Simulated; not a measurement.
# LiBr (model cell, started as zinc blende): phonon inputs changed

Wanted: the effect of changed and faulty phonon settings on LiBr (model cell, started as zinc blende).

Main program and level: unnamed code; DFT PBEsol, scalar-relativistic, plane waves, PAW.

Report form: the programs' logs are mostly left out.

The structure was built from a prototype and need not be the compound's stable phase.

### 1. Set-up

Symmetry: F-43m, No. 216, cubic system. The conventional cell has a = 5.807 Å, b = 5.807 Å, c = 5.807 Å, α = 90.00°, β = 90.00°, γ = 90.00°. Nearest to Li lie 4 Br at 2.51 Å. Nearest to Br lie 4 Li at 2.51 Å. Farther neighbours and most contacts between anions are not listed.

Structure file:

```cif
data_structure
_symmetry_space_group_name_H-M 'F-43m'
_symmetry_Int_Tables_number 216
_cell_length_a 5.8070
_cell_length_b 5.8070
_cell_length_c 5.8070
_cell_angle_alpha 90.000
_cell_angle_beta 90.000
_cell_angle_gamma 90.000
_cell_volume 195.81
loop_
_atom_site_label
_atom_site_type_symbol
_atom_site_symmetry_multiplicity
_atom_site_Wyckoff_symbol
_atom_site_fract_x
_atom_site_fract_y
_atom_site_fract_z
_atom_site_occupancy
Li1 Li 4 a 0.00000 0.00000 0.00000 1
Br1 Br 4 d 0.25000 0.25000 0.75000 1
```

### 2. Zone-centre response

The cell comes from relaxations at this level that are not shown. The zone centre comes first: it holds the modes that light can see, as far as symmetry allows. The response to a homogeneous field gives the Born charges and the dielectric tensor, and its change with displacement the Raman tensors.

input.yaml reads:

```yaml
crystal:
  lattice:
    - [0.0, 2.9034750099, 2.9034750099]
    - [2.9034750099, 0.0, 2.9034750099]
    - [2.9034750099, 2.9034750099, 0.0]
  atoms:
    - { symbol: Li, position: [0.0, 0.0, 0.0] }
    - { symbol: Br, position: [0.25, 0.25, 0.25] }
kpoints:
  mp_grid: { grid: [8, 8, 8] }
hamiltonian:
  xc: pbesol
scf:
  occupations: { method: fixed }
output:
  eigenvalues: true
phonons:
  method: dfpt
  dielectric: true
  rigid_motions: translations
  raman: true
```

The run is started by

```sh
dft run input.yaml --threads 4 --pin off --max-ram 7168MiB --backend cpu --events-out ev --progress --plain --runs-dir out
```

It took 26 s on 4 threads of Arm Neoverse V2, shared host; peak memory 0.35 GiB; 95 s of CPU time.

This step gave:

```yaml
gap_on_the_k_mesh: 4.856 eV
volume_per_atom: 24.48 Å³
sum_rule_residual_before_enforcement: 1.14e-4 eV/Å²
miss_of_the_charge_sum_rule: 9.77e-6 e
point_group: -43m
highest_optical_mode_at_the_zone_centre_no_lo_to_term: 291.4 cm⁻¹
lowest_optical_zone_centre_mode: 291.4 cm⁻¹
mean_high_frequency_dielectric_constant: 2.841
largest_born_charge_third_of_the_trace: 1.017 e
mean_static_dielectric_constant: 4.759
top_of_the_zone_centre_spectrum_with_the_field: 377.2 cm⁻¹
```

Without the LO-TO term. Patterns of degenerate modes are one choice out of their space. The modes at Γ (shares of kinetic energy by element, %):

| mode | frequency (cm⁻¹) | symmetry | Li % | Br % |
| --- | --- | --- | --- | --- |
| 1 | 0.0 | acoustic | 8 | 92 |
| 2 | 0.0 | acoustic | 8 | 92 |
| 3 | 0.0 | acoustic | 8 | 92 |
| 4 | 291.4 | T2 | 92 | 8 |
| 5 | 291.4 | T2 | 92 | 8 |
| 6 | 291.4 | T2 | 92 | 8 |

Displacements in mode 5 (291.4 cm⁻¹), the largest set to 1:
```
Li1  0.00  1.00 -0.01
Br2  0.00 -0.09  0.00
```

Before it was imposed, the acoustic sum rule was missed by 1.1e-4 eV/Å² and the charge sum rule by 9.8e-6 e. Small misses are needed for a sound result but don't prove that mesh and cutoff are converged. The lowest optical mode is real, 291 cm⁻¹.

### 3. The dispersion

Stability and thermal properties need the whole zone. Linear response on a 4×4×4 q mesh gives force constants as far as a supercell of that size would, and the tensors from the zone-centre run are typed in so that the long-range dipole term is interpolated apart.

input.yaml, the sections that differ from step 2:

```yaml
phonons:
  method: dfpt
  qmesh: [4, 4, 4]
  temperatures: { t_max: 1000, t_step: 50 }
  qpath:
    path:
      - [[0.0, 0.0, 0.0], [-0.5, -0.5, 0.0], [-0.375, -0.375, 0.25]]
      - [[-0.375, 0.0, 0.375], [0.0, 0.0, 0.0], [0.0, 0.0, 0.5], [-0.5, -0.25, 0.25], [-0.5, -0.5, 0.0]]
    npoints: 10
  non_analytic_term:
    high_frequency_dielectric_tensor: [[2.8405, 0.0, 0.0], [0.0, 2.8405, 0.0], [0.0, 0.0, 2.8405]]
    born_effective_charges:
      - { species: Li, tensor: [[1.0173, 0.0, 0.0], [0.0, 1.0173, 0.0], [0.0, 0.0, 1.0173]] }
      - { species: Br, tensor: [[-1.0173, 0.0, 0.0], [0.0, -1.0173, 0.0], [0.0, 0.0, -1.0173]] }
    source: "zone-centre run at this cell"
# crystal, kpoints, hamiltonian, scf, output: as in step 2
```

Run time: 38 s. Hardware: 4 threads; peak memory 0.47 GiB.

This step gave:

- sum-rule residual before enforcement: 1.18e-4 eV/Å²
- lowest frequency on the path: 0 cm⁻¹
- highest frequency on the path or at a solved wavevector: 377.2 cm⁻¹
- mean frequency: 190 cm⁻¹
- Debye temperature (second moment): 422 K
- logarithmic mean frequency: 140.1 cm⁻¹
- lowest mode on the q mesh (acoustic modes at Γ apart): 29.12 cm⁻¹
- zero-point energy per atom: 35.33 meV
- heat capacity at 300 K: 22.72 J/(mol atoms K)
- vibrational entropy at 300 K: 36.04 J/(mol atoms K)
- edges of the widest gap between branches, on path and mesh: 112.1, 285 cm⁻¹

Frequencies (cm⁻¹) solved at each irreducible wavevector; negative means imaginary. Frequencies by wavevector, by row:

| q in reciprocal lattice units | star | mode 1 | mode 2 | mode 3 | mode 4 | mode 5 | mode 6 |
| --- | --- | --- | --- | --- | --- | --- | --- |
| 0 0 0 | 1 | 0 | 0 | 0 | 291.4 | 291.4 | 291.4 |
| 0 0 0.25 | 8 | 29.1 | 29.1 | 77.6 | 290.3 | 290.3 | 366 |
| 0 0 -0.5 | 4 | 39.8 | 39.8 | 112.1 | 289.9 | 289.9 | 353.4 |
| 0 0.25 0.25 | 6 | 44.4 | 44.4 | 77.3 | 288 | 288 | 372.7 |
| 0 0.25 -0.5 | 24 | 52.4 | 70.2 | 104 | 287.2 | 293.4 | 350.7 |
| 0 0.25 -0.25 | 12 | 42.3 | 71.2 | 95.9 | 289.1 | 295.9 | 346.9 |
| 0 -0.5 -0.5 | 3 | 60.7 | 60.7 | 111.7 | 285 | 285 | 369.1 |
| 0.25 -0.5 -0.25 | 6 | 73.6 | 74.8 | 103.8 | 285.1 | 301.6 | 338.3 |

Symmetry leaves 8 wavevectors to solve. The lowest mode among them, the acoustic zeros apart, lies at q = (0, 0, 0.25) and is real, 29.1 cm⁻¹.

### 4. Test: the unrelaxed cell

The change under test: the unrelaxed cell. Away from rest the second derivatives are not those of a minimum. Against the base run the input also has a 2×2×2 q mesh, its own field response in place of the typed tensors and a cap on SCF iterations.

input.yaml reads:

```yaml
crystal:
  lattice:
    - [0.0, 2.95234, 2.95234]
    - [2.95234, 0.0, 2.95234]
    - [2.95234, 2.95234, 0.0]
  atoms:
    - { symbol: Li, position: [0.0, 0.0, 0.0] }
    - { symbol: Br, position: [0.25, 0.25, 0.25] }
kpoints:
  mp_grid: { grid: [8, 8, 8] }
hamiltonian:
  xc: pbesol
scf:
  occupations: { method: fixed }
  max_iter: 90
output:
  eigenvalues: true
phonons:
  method: dfpt
  dielectric: true
  rigid_motions: translations
  qmesh: [2, 2, 2]
  temperatures: { t_max: 1000, t_step: 50 }
  qpath:
    path:
      - [[0.0, 0.0, 0.0], [-0.5, -0.5, 0.0], [-0.375, -0.375, 0.25]]
      - [[-0.375, 0.0, 0.375], [0.0, 0.0, 0.0], [0.0, 0.0, 0.5], [-0.5, -0.25, 0.25], [-0.5, -0.5, 0.0]]
    npoints: 10
```

Wall time 10 s (4 threads); peak memory 0.32 GiB; 38 s of CPU time.

The run finished. A setting was moved off its sound value on purpose, so it serves as a test and not as the result.

The fault put into the input: phonons at the unrelaxed input cell.

### 5. Test: Gaussian smearing 0.01 eV

The change under test: Gaussian smearing 0.01 eV. Smearing changes how the states near the Fermi level or the gap screen a displacement. Against the base run the input also has a 2×2×2 q mesh and no typed dielectric and Born tensors.

input.yaml, as its differences from that of step 4:

```diff
@@ -2,5 +2,5 @@
   lattice:
-    - [0.0, 2.95234, 2.95234]
-    - [2.95234, 0.0, 2.95234]
-    - [2.95234, 2.95234, 0.0]
+    - [0.0, 2.9034750099, 2.9034750099]
+    - [2.9034750099, 0.0, 2.9034750099]
+    - [2.9034750099, 2.9034750099, 0.0]
   atoms:
@@ -13,4 +13,3 @@
 scf:
-  occupations: { method: fixed }
-  max_iter: 90
+  occupations: { method: gaussian, width: 0.01 }
 output:
@@ -19,4 +18,2 @@
   method: dfpt
-  dielectric: true
-  rigid_motions: translations
   qmesh: [2, 2, 2]
```

It took 9.8 s on 4 threads; peak memory 0.29 GiB.

This step gave:

- sum-rule residual before enforcement: 1.11e-4 eV/Å²
- miss of the charge sum rule: 1.01e-5 e
- mean frequency: 190.7 cm⁻¹
- Debye temperature (second moment): 424 K
- logarithmic mean frequency: 140.2 cm⁻¹
- lowest mode on the q mesh (acoustic modes at Γ apart): 39.75 cm⁻¹
- zero-point energy per atom: 35.46 meV
- heat capacity at 300 K: 22.70 J/(mol atoms K)
- vibrational entropy at 300 K: 36.02 J/(mol atoms K)

Frequencies (cm⁻¹) solved at each irreducible wavevector; negative means imaginary. Frequencies by wavevector, by row:

| q in reciprocal lattice units | star | mode 1 | mode 2 | mode 3 | mode 4 | mode 5 | mode 6 |
| --- | --- | --- | --- | --- | --- | --- | --- |
| 0 0 0 | 1 | 0 | 0 | 0 | 291.4 | 291.4 | 291.4 |
| 0 0 -0.5 | 4 | 39.8 | 39.8 | 112.1 | 289.9 | 289.9 | 353.4 |
| 0 -0.5 -0.5 | 3 | 60.7 | 60.7 | 111.7 | 285 | 285 | 369.1 |

Without the LO-TO term. Patterns of degenerate modes are one choice out of their space. The modes at Γ (shares of kinetic energy by element, %):

(Unchanged from step 2.)

With Gaussian smearing 0.01 eV the modes at Γ move by less than 0.1 cm⁻¹. The gap is many times the width, so the smearing changes the occupations by next to nothing.

### 6. Test: quadrupoles on

The change under test: quadrupoles on. Quadrupoles are the next order of the long-range response. Against the base run the input also has its own field response in place of the typed tensors and no q mesh.

input.yaml, the sections that differ from step 5:

```yaml
scf:
  occupations: { method: fixed }
phonons:
  method: dfpt
  dielectric: true
  rigid_motions: translations
  dynamical_quadrupoles: true
# crystal, kpoints, hamiltonian, output: as in step 5
```

Run time: 1.8 min. Hardware: 4 threads; peak memory 2.1 GiB.

This step gave:

```
sum-rule residual before enforcement : 1.14e-4 eV/Å²
miss of the charge sum rule          : 9.77e-6 e
```

Without the LO-TO term. Patterns of degenerate modes are one choice out of their space. Modes at Γ, with each element's share of the kinetic energy:

(Unchanged from step 2.)

With quadrupoles on the modes at Γ move by less than 0.1 cm⁻¹.

### 7. What came out

| Property | Result |
| --- | --- |
| highest optical mode at the zone centre (no LO-TO term), base | 291 cm⁻¹ |
| lowest optical zone-centre mode, base | 291 cm⁻¹ |
| highest optical mode at the zone centre (no LO-TO term), Gaussian smearing 0.01 eV | 291 cm⁻¹ |
| lowest optical zone-centre mode, Gaussian smearing 0.01 eV | 291 cm⁻¹ |
| highest optical mode at the zone centre (no LO-TO term), quadrupoles on | 291 cm⁻¹ |
| lowest optical zone-centre mode, quadrupoles on | 291 cm⁻¹ |

Of the tests that ran, the largest move (25.8 cm⁻¹) comes with the unrelaxed cell. With the unrelaxed cell the modes at Γ move by up to 25.8 cm⁻¹, and the result is not to be trusted. With Gaussian smearing 0.01 eV the modes at Γ move by less than 0.1 cm⁻¹. The gap is many times the width, so the smearing changes the occupations by next to nothing. With quadrupoles on the modes at Γ move by less than 0.1 cm⁻¹. The program warns that the interpolation holds no quadrupole term, so branches close to Γ can be off in this crystal. The starting cell was built on a prototype and not taken from a measurement, so the phase need not exist. These are harmonic frequencies at zero temperature: anharmonic shifts, linewidths and thermal expansion are left out.

[Logs are printed without paths, hosts, clocks, repeated set-up lines and the standing remarks that a program may print on its own settings, such as how far it seeks lower states.]

[Hosts, paths, dates, database ids (printed as entryN), source tags and the programs' standing remarks are cut or masked in the printed files.]
